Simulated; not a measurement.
# ZrPbO3 (model cell, started as cubic perovskite with Zr in the octahedra): phonons and vibrational spectra, part 3 of 3

Aim: the vibrations of ZrPbO3 (model cell, started as cubic perovskite with Zr in the octahedra), their spectra, and whether the structure is stable.

DFT LDA, scalar-relativistic, plane waves, PAW; PAW set soft_1.

So far. Step 5 (Relaxing to small forces for the phonons, k-mesh …): The forces vanish by symmetry and the pressure is -0.002 GPa, within the tolerances set. The cell now holds 13.87 Å³/atom. Step 6 (Zone-centre response): Before it was imposed, the acoustic sum rule was missed by 2.2e-5 eV/Å² and the charge sum rule by 0.0014 e. Small misses are needed for a sound result but don't prove that mesh and cutoff are converged. The relaxed cell has a = 4.108 Å (conventional setting).

### 7. The dispersion

Stability and thermal properties need the whole zone. Linear response on a 4×4×4 q mesh gives force constants as far as a supercell of that size would, and the tensors from the zone-centre run are typed in so that the long-range dipole term is interpolated apart.

The input, input.yaml:

```yaml
crystal:
  lattice:
    - [4.108431557, 0.0, 0.0]
    - [0.0, 4.108431557, 0.0]
    - [0.0, 0.0, 4.108431557]
  atoms:
    - { symbol: Pb, position: [0.0, 0.0, 0.0] }
    - { symbol: Zr, position: [0.5, 0.5, 0.5] }
    - { symbol: O, position: [0.5, 0.5, 0.0] }
    - { symbol: O, position: [0.5, 0.0, 0.5] }
    - { symbol: O, position: [0.0, 0.5, 0.5] }
kpoints:
  mp_grid: { grid: [12, 12, 12] }
hamiltonian:
  xc: lda
  pseudopotentials: { kind: paw, paw: { folder: soft_1 }, xc_functional: pbe }
scf:
  occupations: { method: fixed }
output:
  eigenvalues: true
phonons:
  method: dfpt
  qmesh: [4, 4, 4]
  temperatures: { t_max: 1000, t_step: 50 }
  qpath:
    path:
      - [[0.0, 0.0, 0.0], [0.0, 0.5, 0.0], [0.5, 0.5, 0.0], [0.0, 0.0, 0.0], [0.5, 0.5, 0.5], [0.0, 0.5, 0.0]]
      - [[0.5, 0.5, 0.5], [0.5, 0.5, 0.0]]
    npoints: 10
  non_analytic_term:
    high_frequency_dielectric_tensor: [[6.9289, 0.0, 0.0], [0.0, 6.9289, 0.0], [0.0, 0.0, 6.9289]]
    born_effective_charges:
      - { species: Pb, tensor: [[3.9224, 0.0, 0.0], [0.0, 3.9224, 0.0], [0.0, 0.0, 3.9224]] }
      - { species: Zr, tensor: [[5.9156, 0.0, 0.0], [0.0, 5.9156, 0.0], [0.0, 0.0, 5.9156]] }
      - { species: O, tensor: [[-2.4858, 0.0, 0.0], [0.0, -2.4858, 0.0], [0.0, 0.0, -4.8664]] }
      - { species: O, tensor: [[-2.4858, 0.0, 0.0], [0.0, -4.8664, 0.0], [0.0, 0.0, -2.4858]] }
      - { species: O, tensor: [[-4.8664, 0.0, 0.0], [0.0, -2.4858, 0.0], [0.0, 0.0, -2.4858]] }
    source: "zone-centre run at this cell"
```

Started as:

```console
> dft run input.yaml --threads 4 --pin off --max-ram 16384MiB --backend cpu --events-out ev --progress --plain --runs-dir out
```

Numbers of over 12 decimals in the logs are rounded to 6 here.

The program printed:

```text
[...]
Crystal: 5 atoms, lattice volume = 69.347 Å³
Basis set: ecut = 420 eV, 1357 PW (Γ), exchange–correlation on 60×60×60 points (8 copies of the dense FFT grid, shifted against one another)
Bands: 27, of which v1, the nominal top of the filled ones, is band 22 counted from 1 (21 counted from 0)
Symmetry: 48 space group operations
k-points: 84 of 1728
[...]
SCF iter   1: F=—  HF=-17353.761290 eV  |F-HF|=—  |Δ(HF+E_count)|=         —  Δρ=5.74e-2  dr2=4.06e0  ethr=3.10e-3  ⟨swp⟩=4.5  Hψ=8355  notcnv=0  defer=205
[...]
SCF iter  11: F=-17352.257641 eV  HF=-17352.257641 eV  |F-HF|=0.00e0  |Δ(HF+E_count)|=  3.64e-12  Δρ=2.11e-8  dr2=2.06e-13  ethr=1.00e-12  ⟨swp⟩=11.6  Hψ=12885  notcnv=0
SCF 1 converged in 11 iterations: F = -17352.257641 eV  dr2 = 2.06e-13
[...]
NSCF: frozen V_eff on 84 k-points
[...]
DFPT response loops at q = (0, 0, 0) (fractional): preconditioner auto → none (the input reference at scf.mixing.eps_inf says where Resta's filter doesn't serve); β = 0.50; Broyden in place of MSR1
[...]
SCF converged after 11 iterations
Free energy (F): -17352.257641 eV
[...]
Internal energy: -17352.257641 eV  (E = F + TS)
E sigma→0 (E₀):  -17352.257641 eV
Fermi energy:    9.786113 eV
[...]
--- Band table (eV; the first three rows and the last of 84) ---
  k-point 0: bands = [... 18 lower, 8.6921, 9.4279, 9.4279, 9.4279, 13.5092, 13.5092, 13.5092, 16.3548, ... 1 higher]
  k-point 1: bands = [... 18 lower, 8.6745, 9.2114, 9.4125, 9.4125, 13.5120, 13.6604, 13.6604, 15.9185, ... 1 higher]
  k-point 2: bands = [... 18 lower, 8.6271, 8.7801, 9.3865, 9.3865, 13.5198, 14.0505, 14.0505, 15.0317, ... 1 higher]
  k-point 83: bands = [... 18 lower, 6.2055, 9.7360, 9.7360, 9.7360, 15.5405, 15.5405, 15.5405, 17.2421, ... 1 higher]
--- Phonons (Γ-DFPT): 4 representative perturbations + reference (Σ response iterations 13) ---
  ASR residual: 9.928e-6 → 0.000e0 eV/Å²; symmetrization residual: 2.023e-6 eV/Å²
  ASR residual per site (eV/Å²): 3.27e-6 5.32e-6 9.93e-6 9.93e-6 9.93e-6
[...]
--- Phonons (arbitrary-q DFPT): 10 irreducible q on the 4×4×4 mesh ---
  q = [0.0000, 0.0000, 0.0000] (star 1, of the zone-centre solve; hermiticity 2.35e-7, symmetrization 6.06e-13): -143.31 -143.31 -143.31 -0.00 0.00 0.00 27.72 27.72 27.72 152.58 152.58 152.58 575.33 575.33 575.33
  q = [0.0000, 0.0000, 0.2500] (star 6, 9 solved perturbations in 4536 linear systems a pass and spin channel, the states on 588 of 1728 k-point pairs; hermiticity 1.95e-7, symmetrization 1.62e-13): -104.58 -104.58 28.37 28.37 74.76 87.41 118.29 118.29 157.30 157.30 169.66 348.49 573.40 573.40 747.36
[...]
q = [0.0000, 0.2500, -0.5000] (star 12, 15 solved perturbations on 588 of 1728 k-point pairs; hermiticity 1.90e-7, symmetrization 8.51e-15): -134.04 -70.39 -68.25 -41.54 108.87 123.49 155.32 163.90 199.55 245.25 282.56 367.59 568.42 615.44 801.40
[...]
sum rule: each row above includes the acoustic sum rule's correction from the zone centre's row sums; it moved no ω² by more than (0.41 cm⁻¹)²
  mesh force constants: q→R imaginary residual 1.43e-18; ASR residual 9.928e-6 → 0.000e0 eV/Å²; symmetrization residual 2.487e-14 eV/Å²
  interpolated dispersion: 63 rows × 15 modes
  density of states and harmonic sums: on the 16×16×16 q-mesh, interpolated from the force constants of a 4×4×4 supercell (with the dipole–dipole term of supplied tensors)
  largest difference from the sums on the solved wave vectors: F 4.42e-2 eV, S 6.28e-5 and C_V 1.88e-5 eV/K
  zero-point energy: 0.220577 eV/cell   skipped modes (ω ≤ 0): 642, of them read as no rigid motion or as one in doubt: 639 (3.878e0 modes/cell left out, lowest -192.97 cm⁻¹)   left out of the sums: 2.59e-1 of the cell's modes: C_V's classical limit lies that fraction below 3 k_B per atom; for a crystal, a wire or a layer, F and S can be off by more, and a phonons.interpolated_qmesh denser along its periods is the remedy for the sampling
```

Run time: 40 min. Hardware: 4 threads of Arm Neoverse V1, shared host; peak memory 6.9 GiB.

Numbers from this step:

```yaml
sum_rule_residual_before_enforcement: 9.93e-6 eV/Å²
lowest_frequency_on_the_path: -193.0 cm⁻¹
highest_frequency_on_the_path_or_at_a_solved_wavevector: 857.7 cm⁻¹
lowest_mode_on_the_q_mesh_acoustic_modes_at_gamma_apart: -193.0 cm⁻¹
```

Frequencies (cm⁻¹) solved at each irreducible wavevector; negative means imaginary. Frequencies by wavevector, by row:

```tsv
q in reciprocal lattice units	star	mode 1	mode 2	mode 3	mode 4	mode 13	mode 14	mode 15
0 0 0	1	-143.3	-143.3	-143.3	0	575.3	575.3	575.3
0 0 0.25	6	-104.6	-104.6	28.4	28.4	573.4	573.4	747.4
0 0 -0.5	3	-58.6	-58.6	35	35	571	571	773
0 0.25 0.25	12	-133.3	-79.9	-68.1	18	571.1	609.6	777.9
0 0.25 -0.5	12	-134	-70.4	-68.2	-41.5	568.4	615.4	801.4
0 -0.5 -0.5	3	-187.3	-99.5	-99.5	-17.9	565.5	629.8	827.5
0.25 0.25 0.25	8	-121.7	-115.8	-115.8	-11.9	605.5	605.5	803.9
0.25 0.25 -0.5	12	-143.2	-119.6	-93.4	-55.8	601.4	616	823.7
0.25 -0.5 -0.5	6	-190.1	-135.1	-135.1	-40.7	603.1	624.7	843.5
-0.5 -0.5 -0.5	1	-193	-193	-193	-55.1	619.6	619.6	857.7
```

Interpolated from a 4×4×4 q mesh, with the LO-TO term (at Γ the limit along the path; where Γ stands inside the path, tables give the limit on arrival). Phonon branches along the path, in cm⁻¹:

```tsv
point	branch 1	branch 2	branch 3	branch 4	branch 12	branch 13	branch 14	branch 15
Γ	-143	-143	0	0	320	575	575	708
halfway	-105	-105	28	28	348	573	573	747
X	-59	-59	35	35	382	571	571	773
halfway	-134	-70	-68	-42	368	568	615	801
M	-187	-100	-100	-18	353	566	630	828
halfway	-133	-80	-68	18	348	571	610	778
Γ	-143	-143	0	0	320	575	575	708
halfway	-122	-116	-116	-12	339	606	606	804
R	-193	-193	-193	-55	303	620	620	858
halfway	-143	-120	-93	-56	350	601	616	824
X	-59	-59	35	35	382	571	571	773
jump to R	-193	-193	-193	-55	303	620	620	858
halfway	-190	-135	-135	-41	328	603	625	844
M	-187	-100	-100	-18	353	566	630	828
```

The phonon density of states has structure finer than the step of the table below, so its rows give means over 25 cm⁻¹, whole bins alone (the curve runs from -195 to 855 cm⁻¹). Peaks (cm⁻¹: height): -95.0: 0.0354, -55.0: 0.0407, 145.0: 0.0320, 205.0: 0.0316, 355.0: 0.0305, 575.0: 0.0499, 615.0: 0.0341.

Tetrahedra on a 16×16×16 mesh, mean over bins of 10 cm-1. Interpolated from a 4×4×4 q mesh. Table of phonon density of states by wavenumber; means over each step:

wavenumber (cm⁻¹), phonon density of states (1/cm⁻¹/cell) and a bar:
```
     -175     0.0106 ##########
     -150     0.0131 ############
     -125     0.0223 #####################
     -100     0.0296 ###########################
      -75     0.0265 ########################
      -50     0.0326 ##############################
      -25     0.0151 ##############
        0     0.0081 #######
       25     0.0140 #############
       50     0.0212 ###################
       75     0.0197 ##################
      100     0.0201 ##################
      125     0.0207 ###################
      150     0.0280 ##########################
      175     0.0250 #######################
      200     0.0292 ###########################
      225     0.0287 ##########################
      250     0.0272 #########################
      275     0.0262 ########################
      300     0.0195 ##################
      325     0.0088 ########
      350     0.0240 ######################
      375     0.0080 #######
      400     0.0000 
      425     0.0000 
      450     0.0000 
      475     0.0000 
      500     0.0000 
      525     0.0000 
      550     0.0010 #
      575     0.0303 ############################
      600     0.0275 #########################
      625     0.0212 ###################
      650     0.0000 
      675     0.0000 
      700     0.0001 
      725     0.0014 #
      750     0.0035 ###
      775     0.0086 ########
      800     0.0110 ##########
      825     0.0112 ##########
```

The partial phonon density of states has structure finer than the step of the table below, so its rows give means over 25 cm⁻¹, whole bins alone (the curve runs from -201 to 892 cm⁻¹). Peaks (cm⁻¹: height): O -125.4: 0.0208, 211.6: 0.0188, 349.1: 0.0191, 576.1: 0.0333, 617.3: 0.0306, 816.8: 0.0119; Pb -49.8: 0.0317, 39.6: 0.0119; Zr 135.9: 0.0130, 170.3: 0.0142, 294.1: 0.0152, 356.0: 0.00661.

Phonopy on the run's constants, 13x13x13 mesh, Gaussian sigma 7.8 cm-1. Interpolated from a 4×4×4 q mesh. Partial phonon density of states against wavenumber; means over each step; values in 1/cm⁻¹/cell:

```tsv
wavenumber (cm⁻¹)	O	Pb	Zr
-175	0.0102	7.4e-5	2.3e-5
-150	0.0125	7.8e-4	7.4e-5
-125	0.0176	0.00493	1.5e-4
-100	0.0156	0.0124	1.5e-4
-75	0.0108	0.0164	1.8e-4
-50	0.00650	0.0274	3.9e-4
-25	0.00314	0.0130	3.5e-4
0	9.9e-4	0.00220	1.5e-4
25	0.00495	0.00856	0.00118
50	0.00813	0.0110	0.00195
75	0.0100	0.00823	0.00275
100	0.00952	0.00374	0.00466
125	0.0123	0.00240	0.00951
150	0.0128	0.00168	0.0117
175	0.0126	0.00129	0.0118
200	0.0173	0.00133	0.00968
225	0.0162	0.00116	0.0111
250	0.0141	0.00104	0.0118
275	0.0115	9.8e-4	0.0136
300	0.00608	7.3e-4	0.0127
325	0.00654	2.4e-4	0.00364
350	0.0164	2.5e-4	0.00560
375	0.00523	6.4e-5	0.00321
400	1.6e-4	5.8e-7	1.5e-4
425	0	0	0
450	0	0	0
475	0	0	0
500	0	0	0
525	1.1e-6	0	0
550	0.00237	0	1.3e-4
575	0.0269	0	0.00128
600	0.0271	0	7.3e-4
625	0.0205	0	2.0e-4
650	8.2e-4	0	3.5e-6
675	2.8e-7	0	0
700	1.6e-4	0	1.8e-5
725	0.00136	8.2e-6	1.2e-4
750	0.00339	1.2e-5	2.0e-4
775	0.00818	2.0e-5	2.5e-4
800	0.0106	1.5e-5	2.4e-4
825	0.0108	5.8e-6	1.6e-4
850	0.00415	0	4.0e-5
875	2.2e-4	0	4.8e-7
```

Symmetry leaves 10 wavevectors to solve. The lowest mode among them, the acoustic zeros apart, lies at q = (-0.5, -0.5, -0.5) and is imaginary, 193.0i cm⁻¹, so the energy falls along it.

### 8. What came out

* space group after relaxation (within 0.01 Å): Pm-3m
* volume per atom: 13.9 Å³
* gap on the k-mesh: 2.37 eV
* highest optical mode at the zone centre (no LO-TO term): 575 cm⁻¹
* top of the zone-centre spectrum with the field: 708 cm⁻¹
* lowest optical zone-centre mode: -143 cm⁻¹
* mean high-frequency dielectric constant: 6.93
* largest Born charge (third of the trace): 5.92 e
* lowest mode on the q mesh (acoustic modes at Γ apart): -193 cm⁻¹
* highest frequency on the path or at a solved wavevector: 858 cm⁻¹
* imaginary modes on the 4×4×4 q mesh: yes

**Reading.** Modes are clearly imaginary (beyond 10i cm⁻¹) at 10 of the 10 irreducible wavevectors, most at q = (-0.5, -0.5, -0.5) (193.0i cm⁻¹), so this structure is not a minimum of the energy. Without the field, the optical modes at Γ span -143 to 575 cm⁻¹ (negative means imaginary). The highest mode in this list at Γ, 575.3 cm⁻¹, is mostly motion of O (95 % of the kinetic energy). With the macroscopic field of the longitudinal modes the top of the zone-centre spectrum lies at 708 cm⁻¹, against 575 cm⁻¹ without it. Among the real modes, the strongest infrared line is at 575 cm⁻¹. Spin-orbit coupling is left out, which can matter for the heavy elements here. The PAW files were made for PBE and serve the other functionals too. The starting cell was built on a prototype and not taken from a measurement, so the phase need not exist. These are harmonic frequencies at zero temperature: anharmonic shifts, linewidths and thermal expansion are left out.

[Logs are printed without paths, hosts, clocks, repeated set-up lines and the standing remarks that a program may print on its own settings, such as how far it seeks lower states.]

[Hosts, paths, dates, database ids (printed as entryN), source tags and the programs' standing remarks are cut or masked in the printed files.]
